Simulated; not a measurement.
# Al2InSb2As (zincblende [001] superlattice): band gap by G0W0 on PBEsol

How far does one-shot GW move the PBEsol gap of Al2InSb2As (zincblende [001] superlattice)?

Main program and level: unnamed code; PBEsol, then G0W0 on it, plane waves, PAW.

## 1. The structure

The cell holds 12 atoms: 2 In, 2 As, 4 Al and 4 Sb. Its edges and angles: a = 4.346 Å, b = 4.330 Å, c = 18.345 Å, α = 90.0°, β = 90.0°, γ = 90.0°. It derives from InAs. Regions: InAs, 4 atoms (2 In and 2 As); AlSb, 8 atoms (4 Al and 4 Sb). The structure's axis is c.

Structure file:

```cif
data_structure
_symmetry_space_group_name_H-M 'P 1'
_symmetry_Int_Tables_number 1
_cell_length_a 4.3461
_cell_length_b 4.3295
_cell_length_c 18.3449
_cell_angle_alpha 90.000
_cell_angle_beta 90.000
_cell_angle_gamma 90.000
_cell_volume 345.19
loop_
_atom_site_label
_atom_site_type_symbol
_atom_site_fract_x
_atom_site_fract_y
_atom_site_fract_z
_atom_site_occupancy
In1 In 0.00000 0.00000 0.04840 1
As2 As 0.50000 0.00000 0.13035 1
In3 In 0.50000 0.50000 0.21284 1
As4 As 0.00000 0.50000 0.29572 1
Al5 Al 0.00000 0.00000 0.36604 1
Sb6 Sb 0.50000 0.00000 0.44959 1
Al7 Al 0.50000 0.50000 0.53368 1
Sb8 Sb 0.00000 0.50000 0.61765 1
Al9 Al 0.00000 0.00000 0.70193 1
Sb10 Sb 0.50000 0.00000 0.78587 1
Al11 Al 0.50000 0.50000 0.87033 1
Sb12 Sb 0.00000 0.50000 0.95324 1
```

The structure was relaxed with PBEsol. The runs that relaxed it are not among those shown. Spin-orbit coupling is left out unless a step names it.

The logs state that the PAW files were generated under PBE.

## 2. The PBEsol band structure

Levels along a band path and on the mesh show where this functional puts the band edges.

This step: DFT, PBEsol, plane waves, PAW; PAW set soft_1.

File input.yaml:

```yaml
crystal:
  lattice:
    - [4.3461366241, 0.0, 0.0]
    - [0.0, 4.3295074233, 0.0]
    - [0.0, 0.0, 18.3449029213]
  atoms:
    - { symbol: In, position: [0.0, 0.0, 0.0484018923] }
    - { symbol: As, position: [0.5, 0.0, 0.1303453711] }
    - { symbol: In, position: [0.5, 0.5, 0.2128418106] }
    - { symbol: As, position: [0.0, 0.5, 0.2957213601] }
    - { symbol: Al, position: [0.0, 0.0, 0.3660373664] }
    - { symbol: Sb, position: [0.5, 0.0, 0.4495942021] }
    - { symbol: Al, position: [0.5, 0.5, 0.5336805127] }
    - { symbol: Sb, position: [0.0, 0.5, 0.6176473286] }
    - { symbol: Al, position: [0.0, 0.0, 0.7019290415] }
    - { symbol: Sb, position: [0.5, 0.0, 0.7858660113] }
    - { symbol: Al, position: [0.5, 0.5, 0.8703319099] }
    - { symbol: Sb, position: [0.0, 0.5, 0.9532408047] }
kpoints:
  mp_grid: { grid: [6, 6, 2] }
  band_path:
    path:
      - [[0.0, 0.0, 0.0], [0.5, 0.0, 0.0], [0.5, 0.5, 0.0], [0.0, 0.5, 0.0], [0.0, 0.0, 0.0], [0.0, 0.0, 0.5], [0.5, 0.0, 0.5], [0.5, 0.5, 0.5], [0.0, 0.5, 0.5], [0.0, 0.0, 0.5]]
      - [[0.5, 0.0, 0.0], [0.5, 0.0, 0.5]]
      - [[0.0, 0.5, 0.0], [0.0, 0.5, 0.5]]
      - [[0.5, 0.5, 0.0], [0.5, 0.5, 0.5]]
    npoints: 10
hamiltonian:
  xc: pbesol
  pseudopotentials: { kind: paw, paw: { folder: soft_1 }, xc_functional: pbe }
scf:
  occupations: { method: fermi_dirac, width: 0.02 }
  n_extra_bands: 8
output:
  eigenvalues: true
  write_density: true
  write_potential: true
  elf: true
  volumetric_format: npy
```

Launch:

```
> dft run input.yaml --threads 3 --pin off --max-ram 92160MiB --backend cuda --events-out ev --progress --plain --runs-dir out --devices 1 --max-vram 13GiB
```

Numbers of over 12 decimals in the logs are rounded to 6 here.

Log:

```text
scf.n_extra_bands = 8 over 64 filled bands (N_el = 128.0): the run solves 72 bands
GPUs: using 1 of 1 available (devices: 1).
Engine: dft, x86_64-unknown-linux-gnu
Pseudopotentials: kind: paw
Pseudopotential: In, paw, valence charge 13, recommended cutoff 420 eV (normal), soft_1/In.paw
Pseudopotential: As, paw, valence charge 15, recommended cutoff 420 eV (normal), soft_1/As.paw
Pseudopotential: Al, paw, valence charge 3, recommended cutoff 420 eV (normal), soft_1/Al.paw
Pseudopotential: Sb, paw, valence charge 15, recommended cutoff 420 eV (normal), soft_1/Sb.paw
Functional definition: PBEsol
  exchange = pbesol_x
  correlation = pbesol_c
device memory: the entry about to start is reckoned to put 6.3 GiB on a device that reports 52.9 GiB free (of which the cap on the GPU budget leaves the run 13.0 GiB)
GPU FFT provider: cuFFT
GPU libraries: cuBLAS 13.8.2, cuFFT 12.4.0, cuSOLVER 12.3.4
Crystal: 12 atoms, lattice volume = 345.189 Å³
Basis set: ecut = 420 eV, 6761 PW (Γ)
Bands: 72, of which v1, the nominal top of the filled ones, is band 64 counted from 1 (63 counted from 0)
Symmetry: 4 space group operations
Space group: Pmm2 (ITA 25), of the structure as read, at distance tolerance 7.0e-5 Å
k-points: 32 of 72
Non-local potential: In, projectors of the file, l = 0: 2, l = 1: 2, l = 2: 2, l = 3: 1
Non-local potential: As, projectors of the file, l = 0: 2, l = 1: 2, l = 2: 3, l = 3: 1
Non-local potential: Al, projectors of the file, l = 0: 2, l = 1: 2, l = 2: 1
Non-local potential: Sb, projectors of the file, l = 0: 2, l = 1: 2, l = 2: 2, l = 3: 1
PAW form: soft (Blöchl's): semilocal exchange-correlation on the pseudo side does not see the compensation charge
PAW frozen core: In, regenerated for the run's functional, and the local potential with it (the file was generated under x = pbe(κ = 0.804, μ = 0.219515), c = pbe(β = 0.066725))
PAW frozen core: As, regenerated for the run's functional, and the local potential with it (the file was generated under x = pbe(κ = 0.804, μ = 0.219515), c = pbe(β = 0.066725))
PAW frozen core: Al, regenerated for the run's functional, and the local potential with it (the file was generated under x = pbe(κ = 0.804, μ = 0.219515), c = pbe(β = 0.066725))
PAW frozen core: Sb, regenerated for the run's functional, and the local potential with it (the file was generated under x = pbe(κ = 0.804, μ = 0.219515), c = pbe(β = 0.066725))
PAW one-centre angular grid: In, 590 points (default); XC on 64 Gauss nodes
PAW one-centre angular grid: As, 590 points (default); XC on 64 Gauss nodes
PAW one-centre angular grid: Al, 110 points (default); XC on 64 Gauss nodes
PAW one-centre angular grid: Sb, 590 points (default); XC on 64 Gauss nodes
Initial density: superposition of atomic densities (chi_scale 0.1, normalization cell, long waves kept (reshape's long-wave potential 0.45 eV rms))
Initial wavefunctions: pseudopotential atomic-orbital guess
GPU buffer pool allocated for 112500 grid points (all kernels)
GPU transforms: local potential and band sums: pruned to the plane-wave sphere, on 30×30×125
Functional: x = pbesol(κ = 0.804, μ = 0.123457), c = pbesol(β = 0.046)
SCF iter   1: F=—  HF=-48410.414416 eV  |F-HF|=—  |Δ(HF+E_count)|=         —  Δρ=2.79e-2  dr2=4.74e0  ethr=3.10e-3  ⟨swp⟩=7.3  Hψ=9750  notcnv=0
preconditioner: auto → Resta (q_TF=auto, 2.313 Å⁻¹)  ε∞=3.9  [insulator: Δε(μ)=0.704 eV  Ē_g=9.754 eV  σ=0.020 eV  W_gap=1.00  n_scr=84 (ndim 8)  ℏωp=16.5 eV  f_vac=0.000  D(μ)=0.00/eV (n_scr^D=0)  ε∞_Penn≈3.9]
SCF iter   2: F=—  HF=-48409.819515 eV  |F-HF|=—  |Δ(HF+E_count)|=   5.95e-1  Δρ=1.66e-2  dr2=1.05e0  ethr=3.10e-3  ⟨swp⟩=2.9  Hψ=3029  notcnv=0  defer=80
SCF iter   3: F=—  HF=-48409.647080 eV  |F-HF|=—  |Δ(HF+E_count)|=   1.72e-1  Δρ=7.58e-3  dr2=2.77e-1  ethr=8.21e-4  ⟨swp⟩=2.7  Hψ=2735  notcnv=0  defer=82
SCF iter   4: F=—  HF=-48409.605639 eV  |F-HF|=—  |Δ(HF+E_count)|=   4.14e-2  Δρ=1.07e-3  dr2=6.69e-3  ethr=2.17e-4  ⟨swp⟩=2.9  Hψ=4032  notcnv=0  defer=88
SCF iter   5: F=—  HF=-48409.608247 eV  |F-HF|=—  |Δ(HF+E_count)|=   2.61e-3  Δρ=4.38e-4  dr2=1.13e-3  ethr=5.23e-6  ⟨swp⟩=2.0  Hψ=4532  notcnv=0  defer=88
SCF iter   6: F=—  HF=-48409.609032 eV  |F-HF|=—  |Δ(HF+E_count)|=   7.85e-4  Δρ=1.45e-4  dr2=2.08e-4  ethr=8.85e-7  ⟨swp⟩=2.0  Hψ=4277  notcnv=0  defer=88
SCF iter   7: F=—  HF=-48409.608658 eV  |F-HF|=—  |Δ(HF+E_count)|=   3.74e-4  Δρ=5.50e-5  dr2=1.74e-5  ethr=1.63e-7  ⟨swp⟩=2.0  Hψ=4264  notcnv=0  defer=88
SCF iter   8: F=—  HF=-48409.609201 eV  |F-HF|=—  |Δ(HF+E_count)|=   5.43e-4  Δρ=1.70e-5  dr2=8.42e-6  ethr=1.36e-8  ⟨swp⟩=2.0  Hψ=2998  notcnv=0  defer=88
SCF iter   9: F=—  HF=-48409.609201 eV  |F-HF|=—  |Δ(HF+E_count)|=   1.38e-7  Δρ=6.82e-6  dr2=4.81e-7  ethr=6.58e-9  ⟨swp⟩=2.0  Hψ=4264  notcnv=0  defer=88
SCF iter  10: F=-48409.609201 eV  HF=-48409.609201 eV  |F-HF|=2.94e-8  |Δ(HF+E_count)|=   1.10e-7  Δρ=2.22e-6  dr2=2.44e-8  ethr=7.81e-11  ⟨swp⟩=11.2  Hψ=8932  notcnv=0
SCF 1 converged in 10 iterations: F = -48409.609201 eV  dr2 = 2.44e-8
  greatest PAW one-centre occupation: 0.999 electrons in one spin orbital (limit 2), on the As atom at site 1 (counted from 0), in its partial waves of l = 2
device memory: the entry about to start is reckoned to put 5.4 GiB on a device that reports 52.3 GiB free (of which the cap on the GPU budget leaves the run 13.0 GiB)
NSCF: frozen V_eff on 124 k-points
SCF converged after 10 iterations
Free energy (F): -48409.609201 eV
Harris-Foulkes:  -48409.609201 eV  (|F-HF|=2.94e-8)
Internal energy: -48409.609201 eV  (E = F + TS)
E sigma→0 (E₀):  -48409.609201 eV
Entropy (-TS):   -0.000000 eV (-0.000 meV/atom)
Fermi energy:    6.971411 eV
--- Per-component energies (eV) ---
  E_band       = -1489.710032
  E_kinetic    = 1377.686120
  E_local      = -17619.940070  (includes V_loc(G=0)·N_el)
  E_nonlocal   = 1487.004494
  E_hartree    = 8157.061022
  E_xc         = -959.301145
  E_vxc        = -799.661745  (∫ρ·V_xc dr)
  E_paw        = -31930.365709  (= ΣΔE_a)
  E_vpaw       = -2248.919603  (= ΣTr[D̂ρ^β])
  E_aug_tail   = 0.000799  (compensation charges beyond the density's cutoff)
  E_ewald      = -8925.563355
  E_core_change = 3.808644  (= ΣΔE_core)
  E_smearing   = -0.000000  (= −TS)
  E_closure    = 0.000000  (closes the sum)
  Σ components = -48409.609201   (vs F -48409.609201, Δ=0.00e0)
--- Band table (eV; the first three rows and the last of 32) ---
  k-point 0: bands = [... 60 lower, 5.9112, 6.4985, 6.5395, 6.6861, 7.2545, 7.6374, 7.9233, 8.0129, ... 4 higher]
  k-point 1: bands = [... 60 lower, 6.1368, 6.1967, 6.3311, 6.5796, 7.6109, 7.7453, 7.9597, 8.1115, ... 4 higher]
  k-point 2: bands = [... 60 lower, 5.8112, 5.9401, 6.0250, 6.4529, 7.9658, 8.0343, 8.4047, 8.5337, ... 4 higher]
  k-point 31: bands = [... 60 lower, 4.1681, 4.1926, 4.2109, 4.2379, 8.1342, 8.1555, 8.3053, 8.3133, ... 4 higher]
```

It took 16 s on 1 × NVIDIA H100 80GB HBM3 (shared by 6 runs) with 3 threads of AMD EPYC 7R13 (Zen 3), shared host; peak memory 1.3 GiB; 25 s of CPU time.

Numbers from this step:

```yaml
filled_bands: 64
gap: 0.5684 eV
valence_top_at: Γ
conduction_bottom_at: Γ
least_direct_gap: 0.5684 eV
```

Over mesh and path the gap is 0.568 eV, direct, at k = Γ.

Electronic bands along the path, in eV, zero at the top of the highest nominally filled band:

```
    point  band 61  band 62  band 63  band 64  band 65  band 66  band 67  band 68
        Γ    -0.77    -0.19    -0.15     0.00     0.57     0.95     1.24     1.33
  halfway    -0.84    -0.77    -0.70    -0.14     1.18     1.28     1.70     1.86
        X    -1.04    -1.03    -1.00    -0.42     1.17     1.29     1.62     1.71
  halfway    -1.78    -1.76    -1.72    -1.64     1.89     1.89     2.07     2.10
        S    -2.35    -2.35    -2.34    -2.32     1.09     1.10     1.36     1.43
  halfway    -1.81    -1.78    -1.71    -1.69     1.79     1.93     2.00     2.08
        Y    -1.08    -1.06    -1.04    -1.00     1.14     1.28     1.66     1.73
  halfway    -0.88    -0.85    -0.72    -0.36     1.11     1.47     1.64     1.93
        Γ    -0.77    -0.19    -0.15     0.00     0.57     0.95     1.24     1.33
  halfway    -0.66    -0.52    -0.22    -0.05     0.84     0.96     1.21     1.39
        Z    -0.55    -0.49    -0.35    -0.11     0.92     1.06     1.27     1.43
  halfway    -0.88    -0.82    -0.61    -0.17     1.16     1.41     1.73     1.92
        U    -1.04    -1.03    -1.00    -0.42     0.87     0.94     1.88     2.13
  halfway    -1.91    -1.77    -1.72    -1.70     1.72     1.78     1.86     1.93
        R    -2.52    -2.49    -2.48    -2.45     1.45     1.47     1.62     1.63
  halfway    -1.92    -1.90    -1.75    -1.72     1.62     1.79     1.87     1.96
        T    -1.06    -1.04    -1.04    -1.00     0.85     0.92     2.08     2.08
  halfway    -0.88    -0.79    -0.59    -0.46     1.12     1.61     1.68     1.91
        Z    -0.55    -0.49    -0.35    -0.11     0.92     1.06     1.27     1.43
jump to X    -1.04    -1.03    -1.00    -0.42     1.17     1.29     1.62     1.71
  halfway    -1.04    -1.03    -1.00    -0.42     1.00     1.08     1.77     1.93
        U    -1.04    -1.03    -1.00    -0.42     0.87     0.94     1.88     2.13
jump to Y    -1.08    -1.06    -1.04    -1.00     1.14     1.28     1.66     1.73
  halfway    -1.08    -1.06    -1.04    -1.00     0.98     1.06     1.89     1.91
        T    -1.06    -1.04    -1.04    -1.00     0.85     0.92     2.08     2.08
jump to S    -2.35    -2.35    -2.34    -2.32     1.09     1.10     1.36     1.43
```

ELF in the ca plane at fractional y = 0.000, with atoms of In and As and Al and Sb within 0.2 Å of it. It is the smooth field of the valence electrons, not physical close to the nuclei.

Ten even steps from '0' (0.01) to '9' (0.89), each cell a mean:
```
20012221000013201376310000134201475310000122
22223553100012336998642000013336997542000012
22357776420001258975455200001258975454200001
12577546641000147641135420000147631245410000
02575115752000036520024530000136410025520000
02576225751000036520025520000146520035520000
12468666630000148853345410000258753345310001
22235765310001248997554100012358986553100012
21112442000013312797531000024313897421000022
20002210000013214155200000135223254200000122
```
Columns run along c (18.3 Å), rows up along a (4.3 Å). Atoms in or near the plane, at fractional coordinates: In at (0.05, 0.00), As at (0.13, 0.50), Al at (0.37, 0.00), Sb at (0.45, 0.50), Al at (0.70, 0.00), Sb at (0.79, 0.50).

Valence density in the ca plane at fractional y = 0.000, with atoms of In and As and Al and Sb within 0.2 Å of it. It is the smooth field of the valence electrons, not physical close to the nuclei.

Values in e/Å³, 6 rows by 16 columns, each cell a mean:
```
 3  2  0  0  0  0  0  0  0  0  0  0  0  0  0  0
 0  0  0  0  0  0  0  1  0  0  0  0  1  0  0  0
 0  3 11  0  0  0  2  7  0  0  0  0  7  1  0  0
 0  2  6  0  0  0  1  5  0  0  0  0  5  1  0  0
 1  1  0  0  0  0  0  0  0  0  0  0  0  0  0  0
 5  2  0  0  0  0  0  0  0  0  0  0  0  0  0  0
```
Columns run along c (18.3 Å), rows up along a (4.3 Å). Atoms in or near the plane, at fractional coordinates: In at (0.05, 0.00), As at (0.13, 0.50), Al at (0.37, 0.00), Sb at (0.45, 0.50), Al at (0.70, 0.00), Sb at (0.79, 0.50).

(Continued in part 2 of 3.)

[Paths, hosts, dates, memory and timing lines, banners, echoed tables and standing remarks are left out of the program output.]

[Logs are printed without paths, hosts, clocks, repeated set-up lines and the standing remarks that a program may print on its own settings, such as how far it seeks lower states.]

[Runs of the session that timed out or met a known fault of the program may be left out.]

[Cells called generated may have been cut or substituted from an entry of the Crystallography Open Database or the Materials Project.]

[Hosts, paths, dates, database ids (printed as entryN), source tags and the programs' standing remarks are cut or masked in the printed files.]

[Where an RPA ε∞ is given, it is that of the G0W0 mesh and is not shown converged in it. Names of k-points follow the symmetry that the program found, which can be lower than the space group named. Band edges on a path are those of the sampled points; other points can move an edge, and change direct to indirect where valleys lie close.]

[Hybrid gaps are those of their k-mesh and are not shown converged in it.]
